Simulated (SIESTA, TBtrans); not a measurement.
## Green-function transport: 9 atomic layers of AlAs(001), As-terminated, between Pt(100) leads (relaxed at zero bias, lead layers held)

Aim: how much does the transmission of 9 atomic layers of AlAs(001), As-terminated, between Pt(100) leads (relaxed at zero bias, lead layers held) hang on the level of theory, and what does each level cost? The current runs along the third cell vector; the first and last atoms are layers of the leads.

Main program and level: SIESTA 5.4.2 and TBtrans 5.4.2; PBE, numerical atomic orbitals (DZP), PseudoDojo norm-conserving files converted to PSML; other levels are named step by step, in the first sound run; inputs show where later runs differ.

This is a report of a sequence of runs, with most program output left out.

### Step 1. Set-up

The cell holds 35 atoms: 26 Pt, 5 As and 4 Al. Cell: a = 3.970 Å, b = 3.970 Å, c = 38.939 Å, α = 90.0°, β = 90.0°, γ = 90.0°. Regions: left electrode layer, 8 atoms (8 Pt); scattering region, 19 atoms (10 Pt, 5 As and 4 Al); right electrode layer, 8 atoms (8 Pt). The structure's axis is c.

### Step 2. Relaxation with the leads held

The cell was put together by a script, and a conductance hangs on how the channel binds, so the channel relaxes first, in a cell of fixed length. The input lists the atoms that are held; the electrode layers are among them, since they must match the electrode run.

RELAX.fdf reads:

```
SystemLabel RELAX
NumberOfAtoms 35
NumberOfSpecies 3
%block ChemicalSpeciesLabel
  1 78 Pt
  2 33 As
  3 13 Al
%endblock ChemicalSpeciesLabel
LatticeConstant 1.0 Ang
%block LatticeVectors
  3.970000 0.000000 0.000000
  0.000000 3.970000 0.000000
  0.000000 0.000000 38.938639
%endblock LatticeVectors
AtomicCoordinatesFormat Ang
%block AtomicCoordinatesAndAtomicSpecies
  0.000000 0.000000 0.992500 1
  1.985000 1.985000 0.992500 1
  1.985000 0.000000 2.977500 1
  0.000000 1.985000 2.977500 1
  0.000000 0.000000 4.962500 1
  1.985000 1.985000 4.962500 1
  1.985000 0.000000 6.947500 1
  0.000000 1.985000 6.947500 1
  0.000000 0.000000 8.932500 1
  1.985000 1.985000 8.932500 1
  1.985000 0.000000 10.917500 1
  0.000000 1.985000 10.917500 1
  0.000000 0.000000 12.642804 2
  1.985000 0.000000 14.101308 3
  1.985000 1.985000 15.559812 2
  0.000000 1.985000 17.018316 3
  0.000000 0.000000 18.476819 2
  1.985000 0.000000 19.935323 3
  1.985000 1.985000 21.393827 2
  0.000000 1.985000 22.852330 3
  0.000000 0.000000 24.310834 2
  1.985000 0.000000 26.036139 1
  0.000000 1.985000 26.036139 1
  0.000000 0.000000 28.021139 1
  1.985000 1.985000 28.021139 1
  1.985000 0.000000 30.006139 1
  0.000000 1.985000 30.006139 1
  0.000000 0.000000 31.991139 1
  1.985000 1.985000 31.991139 1
  1.985000 0.000000 33.976139 1
  0.000000 1.985000 33.976139 1
  0.000000 0.000000 35.961139 1
  1.985000 1.985000 35.961139 1
  1.985000 0.000000 37.946139 1
  0.000000 1.985000 37.946139 1
%endblock AtomicCoordinatesAndAtomicSpecies
XC.Functional GGA
XC.Authors PBE
PAO.BasisSize DZP
PAO.EnergyShift 0.01 Ry
PAO.SplitNorm 0.15
Mesh.Cutoff 200 Ry
ElectronicTemperature 1200 K
Spin non-polarized
MaxSCFIterations 100
SCF.MustConverge false
SCF.DM.Tolerance 0.001
SCF.H.Tolerance 0.01 eV
SCF.Mixer.Method Pulay
SCF.Mixer.Weight 0.1
SCF.Mixer.History 8
WriteMullikenPop 1
%block kgrid.MonkhorstPack
  4 0 0 0.0
  0 4 0 0.0
  0 0 1 0.0
%endblock kgrid.MonkhorstPack
Diag.ParallelOverK true
MD.TypeOfRun Broyden
MD.Steps 14
MD.MaxForceTol 0.1 eV/Ang
MD.MaxDispl 0.15 Ang
Geometry.Must.Converge false
WriteForces true
WriteMDXmol true
%block Geometry.Constraints
  atom [1 -- 8]
  atom [28 -- 35]
%endblock Geometry.Constraints
```

Command:

```
> OMP_NUM_THREADS=1 mpirun -n 4 siesta RELAX.fdf > relax.out
```

Wall time 9.9 min (4 MPI ranks of Arm Neoverse V1, shared host); peak memory 1.3 GiB.

The steps of the relaxation:

```tsv
step	energy less that of the first step (eV)
1	0.0000
2	-0.0914
3	-0.2001
4	-0.2175
```

The atoms that moved most (Å):

```tsv
atom	dx	dy	dz	length
Pt12	0.000	0.000	0.104	0.104
Pt22	0.000	0.000	-0.102	0.102
Pt23	0.000	0.000	0.052	0.052
Pt11	0.000	0.000	-0.049	0.049
As21	0.000	0.000	0.039	0.039
Pt10	0.000	0.000	-0.039	0.039
Pt25	0.000	0.000	0.038	0.038
As13	0.000	0.000	-0.038	0.038
```

Final coordinates:

```xyz
35
Lattice="3.9700 0.0000 0.0000 0.0000 3.9700 0.0000 0.0000 0.0000 38.9386" Properties=species:S:1:pos:R:3 pbc="T T T"
Pt    0.0000    0.0000    0.9925
Pt    1.9850    1.9850    0.9925
Pt    1.9850    0.0000    2.9775
Pt    0.0000    1.9850    2.9775
Pt    0.0000    0.0000    4.9625
Pt    1.9850    1.9850    4.9625
Pt    1.9850    0.0000    6.9475
Pt    0.0000    1.9850    6.9475
Pt    0.0000    0.0000    8.9646
Pt    1.9850    1.9850    8.8936
Pt    1.9850    0.0000   10.8680
Pt    0.0000    1.9850   11.0213
As    0.0000    0.0000   12.6047
Al    1.9850    0.0000   14.0921
As    1.9850    1.9850   15.5483
Al    0.0000    1.9850   17.0169
As    0.0000    0.0000   18.4779
Al    1.9850    0.0000   19.9380
As    1.9850    1.9850   21.4075
Al    0.0000    1.9850   22.8627
As    0.0000    0.0000   24.3501
Pt    1.9850    0.0000   25.9344
Pt    0.0000    1.9850   26.0886
Pt    0.0000    0.0000   27.9989
Pt    1.9850    1.9850   28.0595
Pt    1.9850    0.0000   30.0270
Pt    0.0000    1.9850   30.0030
Pt    0.0000    0.0000   31.9911
Pt    1.9850    1.9850   31.9911
Pt    1.9850    0.0000   33.9761
Pt    0.0000    1.9850   33.9761
Pt    0.0000    0.0000   35.9611
Pt    1.9850    1.9850   35.9611
Pt    1.9850    0.0000   37.9461
Pt    0.0000    1.9850   37.9461
```

This step gave:

| Property | Result |
| --- | --- |
| free energy | -107045.0319 eV |
| Fermi energy | -2.612 eV |
| orbitals | 636 |
| largest force component on a free atom | 0.09081 eV/Å |
| geometry steps | 5 |

The path lists 4 of the run's 5 geometries; the energy of the last one is missing from the table. From the first geometry to the last the energy changes by -0.228 eV.

### Step 3. One principal layer of the lead

This step: PBE, numerical atomic orbitals (DZP), PseudoDojo norm-conserving files converted to PSML; periodic bulk run (SIESTA 5.4.2).

System of this step: principal layer of the lead. The cell holds 8 atoms: 8 Pt. Cell: a = 3.970 Å, b = 3.970 Å, c = 7.940 Å, α = 90.0°, β = 90.0°, γ = 90.0°. The structure's axis is c.

First the electrode alone: a periodic run of one principal layer, saved for the self-energies. Its Fermi level is the reference for all that follows.

ELEC.fdf reads:

```
SystemLabel ELEC
NumberOfAtoms 8
NumberOfSpecies 3
%block ChemicalSpeciesLabel
  1 78 Pt
  2 33 As
  3 13 Al
%endblock ChemicalSpeciesLabel
LatticeConstant 1.0 Ang
%block LatticeVectors
  3.970000 0.000000 0.000000
  0.000000 3.970000 0.000000
  0.000000 0.000000 7.940000
%endblock LatticeVectors
AtomicCoordinatesFormat Ang
%block AtomicCoordinatesAndAtomicSpecies
  0.000000 0.000000 0.992500 1
  1.985000 1.985000 0.992500 1
  1.985000 0.000000 2.977500 1
  0.000000 1.985000 2.977500 1
  0.000000 0.000000 4.962500 1
  1.985000 1.985000 4.962500 1
  1.985000 0.000000 6.947500 1
  0.000000 1.985000 6.947500 1
%endblock AtomicCoordinatesAndAtomicSpecies
XC.Functional GGA
XC.Authors PBE
PAO.BasisSize DZP
PAO.EnergyShift 0.01 Ry
PAO.SplitNorm 0.15
Mesh.Cutoff 300 Ry
ElectronicTemperature 300 K
Spin non-polarized
MaxSCFIterations 200
SCF.MustConverge true
SCF.DM.Tolerance 0.0001
SCF.H.Tolerance 0.001 eV
SCF.Mixer.Method Pulay
SCF.Mixer.Weight 0.05
SCF.Mixer.History 10
WriteMullikenPop 1
%block kgrid.MonkhorstPack
  8 0 0 0.0
  0 8 0 0.0
  0 0 12 0.0
%endblock kgrid.MonkhorstPack
Diag.ParallelOverK true
TS.HS.Save true
TS.DE.Save true
```

Command:

```
> OMP_NUM_THREADS=1 mpirun -n 4 siesta ELEC.fdf > periodic.lead.out
```

Run time: 28 s. Hardware: 4 MPI ranks; peak memory 0.83 GiB.

This step gave:

- free energy: -28419.9113 eV
- Fermi energy: -2.060 eV
- orbitals: 152
- largest coupling past the next principal layer: 0 eV

SIESTA lists orbital radii in bohr. The longest on the lead's atoms, 6.39 bohr, is 3.38 Å, so two such orbitals overlap up to 6.77 Å; the nearest atoms of layers two apart are 10.12 Å apart. The projectors of the pseudopotentials let the Hamiltonian reach a little farther than the overlap.

A principal layer may touch only the next one. The stored Hamiltonian has no element past the next layer.

### Step 4. The junction at zero bias, case PBE, DZP, periodic

This step: PBE, numerical atomic orbitals (DZP), PseudoDojo norm-conserving files converted to PSML; periodic run of the junction (SIESTA 5.4.2).

System of this step: 9 atomic layers of AlAs(001), As-terminated, between Pt(100) leads as built, then relaxed. The cell holds 35 atoms: 26 Pt, 5 As and 4 Al. Cell: a = 3.970 Å, b = 3.970 Å, c = 38.939 Å, α = 90.0°, β = 90.0°, γ = 90.0°. Regions: left electrode layer, 8 atoms (8 Pt); scattering region, 19 atoms (10 Pt, 5 As and 4 Al); right electrode layer, 8 atoms (8 Pt). The structure's axis is c.

The junction runs as a periodic cell, and its Hamiltonian is saved for the transmission.

DEV.fdf reads:

```
SystemLabel DEV
NumberOfAtoms 35
NumberOfSpecies 3
%block ChemicalSpeciesLabel
  1 78 Pt
  2 33 As
  3 13 Al
%endblock ChemicalSpeciesLabel
LatticeConstant 1.0 Ang
%block LatticeVectors
  3.970000 0.000000 0.000000
  0.000000 3.970000 0.000000
  0.000000 0.000000 38.938639
%endblock LatticeVectors
AtomicCoordinatesFormat Ang
%block AtomicCoordinatesAndAtomicSpecies
  0.000000 0.000000 0.992500 1
  1.985000 1.985000 0.992500 1
  1.985000 0.000000 2.977500 1
  0.000000 1.985000 2.977500 1
  0.000000 0.000000 4.962500 1
  1.985000 1.985000 4.962500 1
  1.985000 0.000000 6.947500 1
  0.000000 1.985000 6.947500 1
  0.000000 -0.000000 8.964557 1
  1.985000 1.985000 8.893621 1
  1.985000 -0.000000 10.868042 1
  -0.000000 1.985000 11.021324 1
  0.000000 0.000000 12.604684 2
  1.985000 -0.000000 14.092066 3
  1.985000 1.985000 15.548335 2
  0.000000 1.985000 17.016865 3
  0.000000 0.000000 18.477918 2
  1.985000 -0.000000 19.938008 3
  1.985000 1.985000 21.407454 2
  0.000000 1.985000 22.862725 3
  0.000000 0.000000 24.350144 2
  1.985000 0.000000 25.934419 1
  0.000000 1.985000 26.088553 1
  0.000000 0.000000 27.998945 1
  1.985000 1.985000 28.059533 1
  1.985000 -0.000000 30.027005 1
  -0.000000 1.985000 30.003014 1
  0.000000 0.000000 31.991139 1
  1.985000 1.985000 31.991139 1
  1.985000 0.000000 33.976139 1
  0.000000 1.985000 33.976139 1
  0.000000 0.000000 35.961139 1
  1.985000 1.985000 35.961139 1
  1.985000 0.000000 37.946139 1
  0.000000 1.985000 37.946139 1
%endblock AtomicCoordinatesAndAtomicSpecies
XC.Functional GGA
XC.Authors PBE
PAO.BasisSize DZP
PAO.EnergyShift 0.01 Ry
PAO.SplitNorm 0.15
Mesh.Cutoff 300 Ry
ElectronicTemperature 300 K
Spin non-polarized
MaxSCFIterations 200
SCF.MustConverge true
SCF.DM.Tolerance 0.0001
SCF.H.Tolerance 0.001 eV
SCF.Mixer.Method Pulay
SCF.Mixer.Weight 0.05
SCF.Mixer.History 10
WriteMullikenPop 1
%block kgrid.MonkhorstPack
  8 0 0 0.0
  0 8 0 0.0
  0 0 2 0.0
%endblock kgrid.MonkhorstPack
%block TS.Elecs
  Left
  Right
%endblock TS.Elecs
%block TS.Elec.Left
  HS ELEC.TSHS
  DM-init bulk
  chemical-potential Left
  semi-inf-direction -A3
  electrode-position 1
  bulk true
  Eta 0.0001 eV
  Out-of-core false
  tbt.Out-of-core false
%endblock TS.Elec.Left
%block TS.Elec.Right
  HS ELEC.TSHS
  DM-init bulk
  chemical-potential Right
  semi-inf-direction +A3
  electrode-position end -1
  bulk true
  Eta 0.0001 eV
  Out-of-core false
  tbt.Out-of-core false
%endblock TS.Elec.Right
%block TS.ChemPots
  Left
  Right
%endblock TS.ChemPots
%block TS.ChemPot.Left
  mu V/2
  contour.eq
    begin
      C-Left
      T-Left
    end
%endblock TS.ChemPot.Left
%block TS.Contour.C-Left
  part circle
  from -120.0 eV + V/2 to -10 kT + V/2
  points 40
  method g-legendre
%endblock TS.Contour.C-Left
%block TS.Contour.T-Left
  part tail
  from prev to inf
  points 10
  method g-fermi
%endblock TS.Contour.T-Left
%block TS.ChemPot.Right
  mu -V/2
  contour.eq
    begin
      C-Right
      T-Right
    end
%endblock TS.ChemPot.Right
%block TS.Contour.C-Right
  part circle
  from -120.0 eV - V/2 to -10 kT - V/2
  points 40
  method g-legendre
%endblock TS.Contour.C-Right
%block TS.Contour.T-Right
  part tail
  from prev to inf
  points 10
  method g-fermi
%endblock TS.Contour.T-Right
TS.Elecs.Neglect.Principal true
TS.Contours.Eq.Pole 2.5 eV
%block TS.Contours.nEq
  neq
%endblock TS.Contours.nEq
%block TS.Contour.nEq.neq
  part line
  from -|V|/2 - 5 kT to |V|/2 + 5 kT
  delta 0.02 eV
  method mid-rule
%endblock TS.Contour.nEq.neq
Diag.ParallelOverK true
SaveElectrostaticPotential true
DM.UseSaveDM true
SolutionMethod diagon
TS.HS.Save true
```

Command:

```
> OMP_NUM_THREADS=1 mpirun -n 4 siesta DEV.fdf > periodic.scf0.out
```

It took 24 min on 4 MPI ranks; peak memory 1.6 GiB.

Numbers from this step:

```
free energy  : -107044.5485 eV
Fermi energy : -2.603 eV
orbitals     : 636
lead step    : 0.003534 eV
```

This run is periodic; the leads' self-energies come in only at the next step. Counted from each run's Fermi level, the end layer's on-site energies lie 0.0035 eV from those of the bulk electrode, a small step on average.

### Step 5. Transmission at zero bias, case PBE, DZP, periodic

This step: PBE, numerical atomic orbitals (DZP), PseudoDojo norm-conserving files converted to PSML; Hamiltonian of the periodic cell between leads' self-energies (TBtrans 5.4.2).

With the Hamiltonian fixed, the transmission follows on an energy grid along the real axis; no further self-consistency is needed.

TBT.fdf reads:

```
TS.Voltage 0 eV
TBT.HS DEV.TSHS
%block TBT.k
  14 0 0 0.0
  0 14 0 0.0
  0 0 1 0.0
%endblock TBT.k
%block TBT.Contour.line
  from -1.02 eV to 1.02 eV
  delta 0.04 eV
  method mid-rule
%endblock TBT.Contour.line
TBT.T.Bulk true
TBT.DOS.Gf true
TBT.T.Eig 0
TBT.Elecs.Eta 0.0001 eV
%include DEV.fdf
```

Command:

```
> OMP_NUM_THREADS=1 mpirun -n 4 tbtrans TBT.fdf > periodic.tbt0.out
```

It took 9.5 min on 4 MPI ranks; peak memory 0.24 GiB.

This step gave:

```
transmission at the Fermi level : 0.05409
open channels of the lead       : 4.118
conductance                     : 0.03654 G₀
conductance per area            : 1.80e13 S/m²
```

One spin. Transmission against energy, zero at the Fermi level:

```tsv
energy (eV)	transmission
-1.000	0.0196
-0.920	0.0161
-0.880	0.0143
-0.800	0.0141
-0.720	0.0154
-0.640	0.0162
-0.600	0.0174
-0.520	0.0157
-0.440	0.0183
-0.360	0.0198
-0.320	0.0252
-0.240	0.0249
-0.160	0.0267
-0.120	0.0439
-0.040	0.0253
0.000	0.0541
0.040	0.0255
0.120	0.0313
0.160	0.0407
0.240	0.0507
0.320	0.0544
0.360	0.0426
0.440	0.0346
0.520	0.0333
0.600	0.0338
0.640	0.0527
0.720	0.0612
0.800	0.0649
0.840	0.0842
0.880	0.0840
0.920	0.0817
1.000	0.0840
```

At the mean Fermi level; k in fractions of b1, b2. Transmission by k, the first 40 of 100 rows:

```tsv
k1	k2	weight	t
-0.4286	0	0.0102	0.04758
-0.3571	0	0.0102	0.04971
-0.2857	0	0.0102	0.03424
-0.2143	0	0.0102	0.02617
-0.1429	0	0.0102	0.08836
-0.07143	0	0.0102	0.09522
0	0	0.005102	0.0893
0.5	0	0.005102	0.0447
-0.4286	0.07143	0.0102	0.04576
-0.3571	0.07143	0.0102	0.05695
-0.2857	0.07143	0.0102	0.02904
-0.2143	0.07143	0.0102	0.02601
-0.1429	0.07143	0.0102	0.8348
-0.07143	0.07143	0.0102	0.02117
0	0.07143	0.0102	0.08454
0.07143	0.07143	0.0102	0.02117
0.1429	0.07143	0.0102	0.8348
0.2143	0.07143	0.0102	0.02601
0.2857	0.07143	0.0102	0.02904
0.3571	0.07143	0.0102	0.05695
0.4286	0.07143	0.0102	0.04576
0.5	0.07143	0.0102	0.03339
-0.4286	0.1429	0.0102	0.009084
-0.3571	0.1429	0.0102	0.005313
-0.2857	0.1429	0.0102	0.01426
-0.2143	0.1429	0.0102	0.007719
-0.1429	0.1429	0.0102	0.03627
-0.07143	0.1429	0.0102	0.7831
0	0.1429	0.0102	0.07853
0.07143	0.1429	0.0102	0.7831
0.1429	0.1429	0.0102	0.03627
0.2143	0.1429	0.0102	0.007719
0.2857	0.1429	0.0102	0.01426
0.3571	0.1429	0.0102	0.005313
0.4286	0.1429	0.0102	0.009084
0.5	0.1429	0.0102	0.004976
-0.4286	0.2143	0.0102	4.80e-4
-0.3571	0.2143	0.0102	4.41e-4
-0.2857	0.2143	0.0102	0.006982
-0.2143	0.2143	0.0102	0.01054
```

Mulliken DOS an atom, one spin over height of the atomic layer and energy from the Fermi level.

Values in states/eV, 22 rows by 14 columns, each cell a mean:
```
0.16 0.17 0.18 0.12 0.06 0.07 0.04 0.07 0.06 0.12 0.17 0.17 0.15 0.13
0.17 0.19 0.20 0.12 0.06 0.06 0.04 0.06 0.06 0.12 0.20 0.19 0.15 0.13
0.21 0.24 0.25 0.14 0.06 0.06 0.03 0.06 0.06 0.14 0.25 0.24 0.19 0.18
0.22 0.20 0.16 0.10 0.05 0.04 0.02 0.04 0.05 0.10 0.16 0.20 0.20 0.21
0.22 0.21 0.16 0.10 0.04 0.04 0.02 0.04 0.04 0.10 0.16 0.21 0.19 0.17
0.23 0.23 0.16 0.09 0.04 0.04 0.02 0.04 0.04 0.09 0.17 0.23 0.21 0.16
0.31 0.25 0.16 0.10 0.04 0.03 0.02 0.03 0.04 0.10 0.17 0.25 0.33 0.21
0.47 0.37 0.18 0.12 0.04 0.04 0.02 0.04 0.05 0.12 0.18 0.39 0.42 0.44
0.57 0.51 0.20 0.13 0.04 0.04 0.02 0.04 0.04 0.13 0.20 0.51 0.53 0.59
0.74 0.43 0.16 0.13 0.04 0.03 0.02 0.03 0.04 0.13 0.16 0.44 0.71 0.86
0.84 0.53 0.14 0.13 0.04 0.03 0.02 0.03 0.04 0.13 0.14 0.53 0.77 1.03
0.94 0.56 0.14 0.14 0.04 0.03 0.02 0.03 0.04 0.14 0.15 0.56 0.87 1.15
1.07 0.61 0.14 0.14 0.05 0.03 0.02 0.03 0.05 0.15 0.14 0.62 0.98 1.24
1.08 0.69 0.14 0.16 0.05 0.04 0.02 0.04 0.05 0.16 0.15 0.69 0.99 1.20
0.96 0.72 0.15 0.16 0.05 0.03 0.02 0.03 0.05 0.15 0.14 0.67 0.86 0.91
0.86 0.55 0.12 0.13 0.04 0.03 0.02 0.03 0.04 0.13 0.12 0.55 0.79 0.72
0.87 0.57 0.12 0.12 0.04 0.02 0.02 0.02 0.04 0.12 0.12 0.57 0.81 0.72
0.85 0.56 0.12 0.11 0.03 0.02 0.02 0.02 0.03 0.11 0.12 0.55 0.77 0.72
0.75 0.53 0.11 0.10 0.03 0.02 0.02 0.02 0.03 0.10 0.11 0.53 0.70 0.54
0.70 0.55 0.11 0.10 0.03 0.02 0.02 0.02 0.03 0.10 0.11 0.56 0.68 0.51
0.69 0.58 0.11 0.09 0.03 0.02 0.02 0.02 0.03 0.09 0.11 0.58 0.67 0.57
0.68 0.59 0.11 0.08 0.03 0.02 0.02 0.02 0.04 0.09 0.12 0.67 0.79 0.70
```
Columns: height of the atomic layer (Å) from 8.93 to 30.0 (not evenly spaced); rows upwards: energy from the Fermi level (eV) from -1 to 1.

One spin. Table of open channels of the lead by energy, zero at the Fermi level:

```tsv
energy (eV)	open channels of the lead
-1.000	3.94
-0.920	3.94
-0.800	3.92
-0.720	4.00
-0.600	4.26
-0.520	4.26
-0.440	4.26
-0.320	4.53
-0.240	4.79
-0.160	4.99
-0.040	4.44
0.000	4.12
0.040	3.74
0.160	2.80
0.240	2.45
0.320	2.37
0.440	1.87
0.520	1.58
0.600	1.62
0.720	1.78
0.800	1.70
0.920	1.70
1.000	1.70
```

One spin; device region. Density of states, device against energy, zero at the Fermi level; read off at these points:

energy (eV), density of states, device (states/eV) and a bar from the least value:
```
   -1.000        7.6 ###################
   -0.920        6.5 ###############
   -0.880        6.9 ################
   -0.800        6.5 ###############
   -0.720        6.7 ################
   -0.640        7.1 #################
   -0.600        7.4 ##################
   -0.520        7.8 ###################
   -0.440        7.4 ##################
   -0.360        8.1 #####################
   -0.320        9.7 ##########################
   -0.240       10.0 ###########################
   -0.200       10.7 ##############################
   -0.160       10.1 ############################
   -0.120        9.4 #########################
   -0.040        8.7 #######################
    0.000        8.7 #######################
    0.040        7.6 ###################
    0.080        8.4 ######################
    0.120        7.3 ##################
    0.160        6.8 ################
    0.240        6.5 ###############
    0.320        5.3 ##########
    0.360        3.7 #####
    0.440        3.0 ##
    0.520        2.7 #
    0.600        2.6 #
    0.640        2.8 #
    0.720        2.8 ##
    0.760        3.9 ######
    0.800        2.6 #
    0.880        2.6 #
    0.920        2.5 #
    1.000        2.3
```

The conductance is 0.0365 G0. That is a thermal mean; T at the Fermi level itself gives 0.0541 G0, and T(E) is not smooth near it. By hand: With G0 = 2e²/h = 77.48 µS, G = 0.0365 × 77.48 µS = 2.83 µS, a resistance of 353 kΩ a cell. Per area that is a resistance of 0.0557 Ω µm². The largest transmission lies at k = (-0.14, 0.07), 0.83.

(Part 1 of 2 ends here.)

[Logs are printed without paths, hosts, clocks, repeated set-up lines and the standing remarks that a program may print on its own settings, such as how far it seeks lower states.]

[Hosts, paths, dates, database ids (printed as entryN), source tags and the programs' standing remarks are cut or masked in the printed files.]
